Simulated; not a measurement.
## Au-Os-Os-Au stack of (111) layers: Migdal–Eliashberg transition temperature

Wanted: λ, ω_log and Tc of Au-Os-Os-Au stack of (111) layers. The cell shown first is a relaxed one, from steps not shown here.

Program: an electronic-structure code. Level of theory: DFT PBEsol, scalar-relativistic, plane waves, PAW; PAW set soft_1. Results are calculated unless marked as measured.

## Step 1: The cell after earlier relaxation steps

The cell holds 4 atoms: 2 Au and 2 Os. Cell: a = 2.738 Å, b = 2.738 Å, c = 37.074 Å, α = 90.0°, β = 90.0°, γ = 120.0°. Vacuum lies along c.

## Step 2: Coupling and resistivity: q 3×3×1, k 9×9×1, scattering 18×18×1

The run that gives the couplings also evaluates McMillan's and Allen and Dynes's formulas and, where asked, the Eliashberg equations, over a range of μ*.

File input.yaml:

```yaml
crystal:
  lattice:
    - [2.7382497625, 0.0, 0.0]
    - [-1.3691248813, 2.3713938562, 0.0]
    - [0.0, 0.0, 37.0736010072]
  atoms:
    - { symbol: Au, position: [0.0, 0.0, 0.1446010215] }
    - { symbol: Os, position: [0.3333333333, 0.6666666667, 0.2109524776] }
    - { symbol: Os, position: [0.6666666667, 0.3333333333, 0.2647714748] }
    - { symbol: Au, position: [0.0, 0.0, 0.3311229309] }
  periodic: [true, true, false]
kpoints:
  mp_grid: { grid: [9, 9, 1] }
hamiltonian:
  xc: pbesol
  pseudopotentials: { kind: paw, paw: { folder: soft_1 }, xc_functional: pbe }
scf:
  occupations: { method: methfessel_paxton, width: 0.2 }
output:
  eigenvalues: true
phonons:
  method: dfpt
  qmesh: [3, 3, 1]
  temperatures: { t_max: 1000, t_step: 50 }
  qpath:
    path:
      - [0.0, 0.0, 0.0]
      - [0.5, 0.0, 0.0]
      - [0.33333333, 0.33333333, 0.0]
      - [0.0, 0.0, 0.0]
    npoints: 10
  electrical_resistivity:
    mesh: [18, 18, 1]
    temperatures: [20.0, 50.0, 77.0, 100.0, 150.0, 200.0, 300.0, 400.0, 600.0, 800.0]
  superconductivity: { mesh: [18, 18, 1] }
```

Launch:

```sh
$ dft run input.yaml --threads 4 --pin off --max-ram 12288MiB --backend cpu --events-out ev --progress --plain --runs-dir out
```

Numbers of over 12 decimals in the logs are rounded to 6 here.

Log:

```text
Warning: crystal.symmetry: narrowed to the stabiliser of the run's FFT grids — unitary ops 12 → 6. A phonons.method: dfpt run fills in the rows of the dynamical matrix that it does not solve by its symmetry operations, which is exact only for operations that map its FFT grids onto themselves: filled in by any other, the frequencies could depend on the order in which like atoms are typed, or, by more than the grids' own error, on where the crystal sits among the grids' points. Excluded: 6 operations. The run can therefore solve more perturbations, solve them on more k-points, or both, and cost more. [rest of the remark cut]
Engine: dft, aarch64-unknown-linux-gnu
Pseudopotentials: kind: paw
Pseudopotential: Au, paw, valence charge 19, recommended cutoff 420 eV (normal), soft_1/Au.paw
Pseudopotential: Os, paw, valence charge 16, recommended cutoff 420 eV (normal), soft_1/Os.paw
Functional definition: PBEsol
  exchange = pbesol_x
  correlation = pbesol_c
Crystal: 4 atoms, lattice volume = 240.736 Å³
Basis set: ecut = 420 eV, 4725 PW (Γ), exchange–correlation on 40×40×500 points (8 copies of the dense FFT grid, shifted against one another)
Bands: 42, of which v1, the nominal top of the filled ones, is band 35 counted from 1 (34 counted from 0)
Symmetry: 12 space group operations
k-points: 12 of 81 (irreducible under 6 space group operations, time reversal used)
Non-local potential: Au, projectors of the file, l = 0: 3, l = 1: 2, l = 2: 2, l = 3: 1
Non-local potential: Os, projectors of the file, l = 0: 3, l = 1: 2, l = 2: 2, l = 3: 1
PAW form: soft (Blöchl's): semilocal exchange-correlation on the pseudo side does not see the compensation charge
PAW frozen core: Au, regenerated for the run's functional, and the local potential with it (the file was generated under x = pbe(κ = 0.804, μ = 0.219515), c = pbe(β = 0.066725))
PAW frozen core: Os, regenerated for the run's functional, and the local potential with it (the file was generated under x = pbe(κ = 0.804, μ = 0.219515), c = pbe(β = 0.066725))
PAW one-centre angular grid: Au, 590 points (default); XC on 64 Gauss nodes
PAW one-centre angular grid: Os, 590 points (default); XC on 64 Gauss nodes
Initial density: superposition of atomic densities (neutral atoms: chi_scale 0, normalization atom)
Initial wavefunctions: pseudopotential atomic-orbital guess
Functional: x = pbesol(κ = 0.804, μ = 0.123457), c = pbesol(β = 0.046)
SCF iter   1: F=—  HF=-48524.343643 eV  |F-HF|=—  |Δ(HF+E_count)|=         —  Δρ=6.89e-2  dr2=6.66e1  ethr=3.10e-3  ⟨swp⟩=15.8  Hψ=3994  notcnv=0
preconditioner: auto → LDOS  [metal: Δε(μ)=0.045 eV  Ē_g=7.035 eV  σ=0.200 eV  W_gap=0.19  n_scr=26 (ndim 8)  ℏωp=14.8 eV  f_vac=0.711  D(μ)=4.29/eV (n_scr^D=20)  β→1.0]
SCF iter   2: F=—  HF=-48523.327976 eV  |F-HF|=—  |Δ(HF+E_count)|=    1.02e0  S|Δr|=    0.00e0  Δρ=6.00e-2  dr2=7.67e0  ethr=3.10e-3  ⟨swp⟩=4.9  Hψ=1639  notcnv=0  defer=11
SCF iter   3: F=—  HF=-48520.667525 eV  |F-HF|=—  |Δ(HF+E_count)|=    2.66e0  S|Δr|=    0.00e0  Δρ=1.59e-2  dr2=6.42e-1  ethr=3.10e-3  ⟨swp⟩=3.4  Hψ=1327  notcnv=0  defer=15
SCF iter   4: F=—  HF=-48520.602235 eV  |F-HF|=—  |Δ(HF+E_count)|=   6.53e-2  S|Δr|=    0.00e0  Δρ=5.13e-3  dr2=2.23e-1  ethr=9.17e-4  ⟨swp⟩=3.1  Hψ=1252  notcnv=0  defer=15
SCF iter   5: F=—  HF=-48520.555141 eV  |F-HF|=—  |Δ(HF+E_count)|=   4.71e-2  S|Δr|=    0.00e0  Δρ=1.29e-3  dr2=1.02e-2  ethr=3.18e-4  ⟨swp⟩=3.4  Hψ=1114  notcnv=0  defer=15
SCF iter   6: F=—  HF=-48520.556057 eV  |F-HF|=—  |Δ(HF+E_count)|=   9.16e-4  S|Δr|=    0.00e0  Δρ=4.97e-4  dr2=9.81e-4  ethr=1.46e-5  ⟨swp⟩=3.4  Hψ=1096  notcnv=0  defer=15
SCF iter   7: F=—  HF=-48520.556279 eV  |F-HF|=—  |Δ(HF+E_count)|=   2.22e-4  S|Δr|=    0.00e0  Δρ=9.85e-5  dr2=1.67e-4  ethr=1.40e-6  ⟨swp⟩=3.8  Hψ=1147  notcnv=0  defer=15
SCF iter   8: F=—  HF=-48520.556282 eV  |F-HF|=—  |Δ(HF+E_count)|=   2.71e-6  S|Δr|=    0.00e0  Δρ=4.95e-5  dr2=8.11e-6  ethr=2.39e-7  ⟨swp⟩=3.4  Hψ=1029  notcnv=0  defer=15
SCF iter   9: F=—  HF=-48520.556281 eV  |F-HF|=—  |Δ(HF+E_count)|=   1.45e-7  S|Δr|=    0.00e0  Δρ=1.60e-5  dr2=7.81e-7  ethr=1.16e-8  ⟨swp⟩=3.8  Hψ=1101  notcnv=0  defer=15
SCF iter  10: F=—  HF=-48520.556244 eV  |F-HF|=—  |Δ(HF+E_count)|=   3.78e-5  S|Δr|=    0.00e0  Δρ=3.43e-6  dr2=3.76e-8  ethr=1.12e-9  ⟨swp⟩=3.0  Hψ=1158  notcnv=0  defer=15
[...]
SCF 1 converged in 13 iterations: F = -48520.556244 eV  dr2 = 1.77e-12
  greatest PAW one-centre occupation: 1.000 electrons in one spin orbital (limit 2), on the Au atom at site 3 (counted from 0), in its partial waves of l = 0
phonons: the bands overlap, so this run is a metal and interpolates without the dipole-dipole term. If the crystal is really an insulator or semiconductor, its LO-TO splitting is missing
NSCF: frozen V_eff on 12 k-points
NSCF: frozen V_eff on 25 k-points
DFPT response loops at q = (0, 0, 0) (fractional): preconditioner auto → none (partly filled bands, converged f_vac=0.710); β = 0.50; Broyden in place of MSR1
NSCF: frozen V_eff on 90 k-points
DFPT response loops at q = (0, 0.333333, 0) (fractional): mixed as the last ones told, above
NSCF: frozen V_eff on 90 k-points
DFPT response loops at q = (0.333333, 0.333333, 0) (fractional): mixed as the last ones told, above
k-points: 12 of 81
[...]
SCF iter   4: F=—  HF=-48520.602235 eV  |F-HF|=—  |Δ(HF+E_count)|=   6.53e-2  S|Δr|=    0.00e0  Δρ=5.13e-3  dr2=2.23e-1  ethr=9.17e-4  ⟨swp⟩=3.1  Hψ=1252  notcnv=0  defer=15
SCF iter   5: F=—  HF=-48520.555141 eV  |F-HF|=—  |Δ(HF+E_count)|=   4.71e-2  S|Δr|=    0.00e0  Δρ=1.29e-3  dr2=1.02e-2  ethr=3.18e-4  ⟨swp⟩=3.4  Hψ=1114  notcnv=0  defer=15
SCF iter   6: F=—  HF=-48520.556057 eV  |F-HF|=—  |Δ(HF+E_count)|=   9.16e-4  S|Δr|=    0.00e0  Δρ=4.97e-4  dr2=9.81e-4  ethr=1.46e-5  ⟨swp⟩=3.4  Hψ=1096  notcnv=0  defer=15
SCF iter   7: F=—  HF=-48520.556279 eV  |F-HF|=—  |Δ(HF+E_count)|=   2.22e-4  S|Δr|=    0.00e0  Δρ=9.85e-5  dr2=1.67e-4  ethr=1.40e-6  ⟨swp⟩=3.8  Hψ=1147  notcnv=0  defer=15
SCF iter   8: F=—  HF=-48520.556282 eV  |F-HF|=—  |Δ(HF+E_count)|=   2.71e-6  S|Δr|=    0.00e0  Δρ=4.95e-5  dr2=8.11e-6  ethr=2.39e-7  ⟨swp⟩=3.4  Hψ=1029  notcnv=0  defer=15
SCF iter   9: F=—  HF=-48520.556281 eV  |F-HF|=—  |Δ(HF+E_count)|=   1.45e-7  S|Δr|=    0.00e0  Δρ=1.60e-5  dr2=7.81e-7  ethr=1.16e-8  ⟨swp⟩=3.8  Hψ=1101  notcnv=0  defer=15
SCF iter  10: F=—  HF=-48520.556244 eV  |F-HF|=—  |Δ(HF+E_count)|=   3.78e-5  S|Δr|=    0.00e0  Δρ=3.43e-6  dr2=3.76e-8  ethr=1.12e-9  ⟨swp⟩=3.0  Hψ=1158  notcnv=0  defer=15
[...]
400.00      3.3771e1              no      3.3771e1      3.3771e1      0.0000e0        4.1793e1          3.3472e1
    600.00      5.1843e1              no      5.1843e1      5.1843e1      0.0000e0        6.3749e1          5.1376e1
    800.00      6.9406e1              no      6.9406e1      6.9406e1      0.0000e0        8.4887e1          6.8763e1
  sheet resistance at 20 K: 0.1061 Ω
  mean free path at 20 K (of a tensor half of its trace): 6726 nm by what each carries, 5569 by the Fermi surface alone
  Hall coefficient in a weak field at 20 K (along the normal): -4.023e-10 m³/C (as a tensor it moves by 23.7 % between the two finest meshes); by each state's relaxation time: -3.847e-10 m³/C; by a constant relaxation time: -2.840e-10 m³/C
  sheet resistance at 50 K: 3.143 Ω
  mean free path at 50 K (of a tensor half of its trace): 234 nm by what each carries, 188 by the Fermi surface alone
  Hall coefficient in a weak field at 50 K (along the normal): -3.041e-10 m³/C (as a tensor it moves by 0.7 % between the two finest meshes); by each state's relaxation time: -2.330e-10 m³/C; by a constant relaxation time: -2.809e-10 m³/C
  sheet resistance at 77 K: 9.001 Ω
  mean free path at 77 K (of a tensor half of its trace): 84.3 nm by what each carries, 65.6 by the Fermi surface alone
  Hall coefficient in a weak field at 77 K (along the normal): -2.982e-10 m³/C (as a tensor it moves by 8.7 % between the two finest meshes); by each state's relaxation time: -2.479e-10 m³/C; by a constant relaxation time: -2.806e-10 m³/C
  sheet resistance at 100 K: 14.76 Ω
  mean free path at 100 K (of a tensor half of its trace): 51.6 nm by what each carries, 40.0 by the Fermi surface alone
  Hall coefficient in a weak field at 100 K (along the normal): -2.958e-10 m³/C (as a tensor it moves by 11.0 % between the two finest meshes); by each state's relaxation time: -2.572e-10 m³/C; by a constant relaxation time: -2.804e-10 m³/C
  sheet resistance at 150 K: 27.69 Ω
  mean free path at 150 K (of a tensor half of its trace): 27.7 nm by what each carries, 21.3 by the Fermi surface alone
  Hall coefficient in a weak field at 150 K (along the normal): -2.993e-10 m³/C (as a tensor it moves by 10.8 % between the two finest meshes); by each state's relaxation time: -2.696e-10 m³/C; by a constant relaxation time: -2.800e-10 m³/C
  sheet resistance at 200 K: 40.66 Ω
  mean free path at 200 K (of a tensor half of its trace): 19.0 nm by what each carries, 14.5 by the Fermi surface alone
  Hall coefficient in a weak field at 200 K (along the normal): -3.067e-10 m³/C (as a tensor it moves by 9.2 % between the two finest meshes); by each state's relaxation time: -2.789e-10 m³/C; by a constant relaxation time: -2.795e-10 m³/C
  sheet resistance at 300 K: 66.16 Ω
  mean free path at 300 K (of a tensor half of its trace): 11.8 nm by what each carries, 8.93 by the Fermi surface alone
  Hall coefficient in a weak field at 300 K (along the normal): -3.196e-10 m³/C (as a tensor it moves by 5.7 % between the two finest meshes); by each state's relaxation time: -2.915e-10 m³/C; by a constant relaxation time: -2.772e-10 m³/C
  sheet resistance at 400 K: 91.09 Ω
  mean free path at 400 K (of a tensor half of its trace): 8.64 nm by what each carries, 6.49 by the Fermi surface alone
  Hall coefficient in a weak field at 400 K (along the normal): -3.281e-10 m³/C (as a tensor it moves by 2.6 % between the two finest meshes); by each state's relaxation time: -2.988e-10 m³/C; by a constant relaxation time: -2.736e-10 m³/C
  sheet resistance at 600 K: 139.8 Ω
  mean free path at 600 K (of a tensor half of its trace): 5.65 nm by what each carries, 4.22 by the Fermi surface alone
  Hall coefficient in a weak field at 600 K (along the normal): -3.356e-10 m³/C (as a tensor it moves by 1.6 % between the two finest meshes); by each state's relaxation time: -3.040e-10 m³/C; by a constant relaxation time: -2.657e-10 m³/C
  sheet resistance at 800 K: 187.2 Ω
  mean free path at 800 K (of a tensor half of its trace): 4.24 nm by what each carries, 3.16 by the Fermi surface alone
  Hall coefficient in a weak field at 800 K (along the normal): -3.367e-10 m³/C (as a tensor it moves by 4.1 % between the two finest meshes); by each state's relaxation time: -3.035e-10 m³/C; by a constant relaxation time: -2.585e-10 m³/C
  the resistivity times a path that all electrons share, by the Fermi surface of the deck's mesh alone (half of the trace): 2.190e-15 Ω·m²
  not converged in the mesh (λ; λ_tr; the resistivity at 20 K by 5.47 %; the resistivity at 50 K by 7.61 %; the resistivity at 77 K by 8.06 %; the resistivity at 100 K by 8.77 %; the resistivity at 150 K by 11.10 %; the resistivity at 200 K by 13.11 %; the resistivity at 300 K by 14.86 %; the resistivity at 400 K by 14.84 %; the resistivity at 600 K by 13.69 %; the resistivity at 800 K by 12.31 %): between neighbouri [...]
  vibrations of 9 cells: unjudged by the run; compare a larger repeat
  the changes of the potential over all sites missed a rigid shift's by 0.30 % (the site terms' by 0.01 %)
  at the force constants' own smearing the fine mesh and the k-points of their solves give squared frequencies that differ by 22.2 % of the larger at the most, at (0.3333, 0.3333, 0)
--- Superconductivity: potentials and phonons of a 3×3×1 supercell ---
           mesh         λ    ħω_log (meV)  μ* declared at (meV)
        18×18×1    0.3260          14.959               17.033
          9×9×1    0.3404          15.207               17.262
  λ by the species' shares of the modes' patterns: Au 0.1006, Os 0.2254
  with the Fermi level up to 29.5 meV (the hardest mode) off, states and modes as they are: density of states 1.0578 to 1.2824 /eV of one spin and cell, λ 0.3233 to 0.4006
  transition temperature on the deck's mesh (K), isotropic and anisotropic, restricted to the Fermi surface (FSR) and over the full bandwidth (FBW), and the last with the density of states resolved in a narrower window:
        μ*   McMillan   Allen–Dynes      iso. FSR      iso. FBW    aniso. FSR    aniso. FBW  narrow window
      0.08      0.358         0.363         0.331         0.324         1.075         1.011          1.031
      0.10      0.178         0.180         0.159         0.161         0.791         0.743          0.757
      0.12      0.073         0.074    none_found    none_found         0.581         0.549          0.558
      0.13      0.043         0.043    none_found    none_found         0.499         0.475          0.480
      0.14      0.023         0.023    none_found    none_found         0.430         0.412          0.415
      0.16      0.005         0.005    none_found    none_found         0.323         0.314          0.314
      0.20      0.000         0.000    none_found    none_found         0.194         0.195          0.192
  none_found: no transition down to 0.1 K
  isotope coefficients −∂ln Tc/∂ln M under μ* = 0.13, the force constants as they are, of the isotropic transitions restricted to the Fermi surface and over the full bandwidth: Au - and -, Os - and -
  gaps at the Fermi level over the full bandwidth under μ* = 0.1, 0.186 K: 0.015 to 0.158 meV
  gaps at the Fermi level over the full bandwidth under μ* = 0.13, 0.119 K: 0.002 to 0.098 meV
  gaps at the Fermi level over the full bandwidth under μ* = 0.16, 0.078 K: -0.003 to 0.063 meV
  not converged in the mesh (λ, the transition temperature): between neighbouring meshes, the two finest first, λ moves by 4.41 % and the anisotropic transition temperature over the full bandwidth at μ* = 0.13 by 27.49 %; converged means that the two finest part by at most 2.00 % and 5.00 %
  vibrations of 9 cells: unjudged by the run; compare a larger repeat
  the changes of the potential over all sites missed a rigid shift's by 0.30 % (the site terms' by 0.01 %)
  at the force constants' own smearing the fine mesh and the k-points of their solves give squared frequencies that differ by 22.2 % of the larger at the most, at (0.3333, 0.3333, 0)
[key lines of the parts left out:]
SCF converged after 13 iterations
Free energy (F): -48520.556244 eV
Fermi energy:    -5.286983 eV
```

Wall time 8 min (4 threads of Arm Neoverse V1, shared host); peak memory 2.7 GiB; 31 min of CPU time.

Numbers from this step:

```
metallic on mesh                                                               : yes
gap on the k-mesh                                                              : 0 eV
zero point energy                                                              : 0.09486 eV/cell
share of imaginary modes in the plain interpolation between solved wavevectors : 0
highest frequency, solved or plainly interpolated                              : 241.6 cm⁻¹
cell height                                                                    : 37.07 Å
sheet resistance 300K                                                          : 66.16 Ω/square, mean in the plane
resistivity at 300 K                                                           : 24.53 μΩ cm, mean of the axes, of the whole cell with its vacuum
coupling constant λ                                                            : 0.326
density of states at the Fermi level                                           : 1.073 states/eV a spin and cell
log mean phonon energy ħω_log                                                  : 14.96 meV
transport coupling constant λ_tr                                               : 0.3623, 0.3623, 0 (xx, yy, zz)
Drude plasma energy                                                            : 4.032, 4.032, 0 eV (xx, yy, zz), of the whole cell with its vacuum
second-moment phonon energy ħω₂                                                : 17.03 meV
```

An empty cell: under 1 mK by a formula, or no transition down to the floor of the Eliashberg search. Transition temperatures:

```tsv
μ*	McMillan Tc (K)	Allen–Dynes Tc (K)	isotropic Fermi-surface Tc (K)	isotropic full bandwidth Tc (K)	anisotropic Fermi-surface Tc (K)	anisotropic full bandwidth Tc (K)	anisotropic narrow window Tc (K)
0.08	0.358	0.363	0.331	0.324	1.07	1.01	1.03
0.1	0.178	0.18	0.159	0.161	0.791	0.743	0.757
0.12	0.0732	0.074	-	-	0.581	0.549	0.558
0.13	0.0428	0.0432	-	-	0.499	0.475	0.48
0.14	0.023	0.0232	-	-	0.43	0.412	0.415
0.16	0.00478	0.00482	-	-	0.323	0.314	0.314
0.2	-	-	-	-	0.194	0.195	0.192
```

[end of part 1 of 2]

[Logs are printed without paths, hosts, clocks, repeated set-up lines and the standing remarks that a program may print on its own settings, such as how far it seeks lower states.]

[Hosts, paths, dates, database ids (printed as entryN), source tags and the programs' standing remarks are cut or masked in the printed files.]
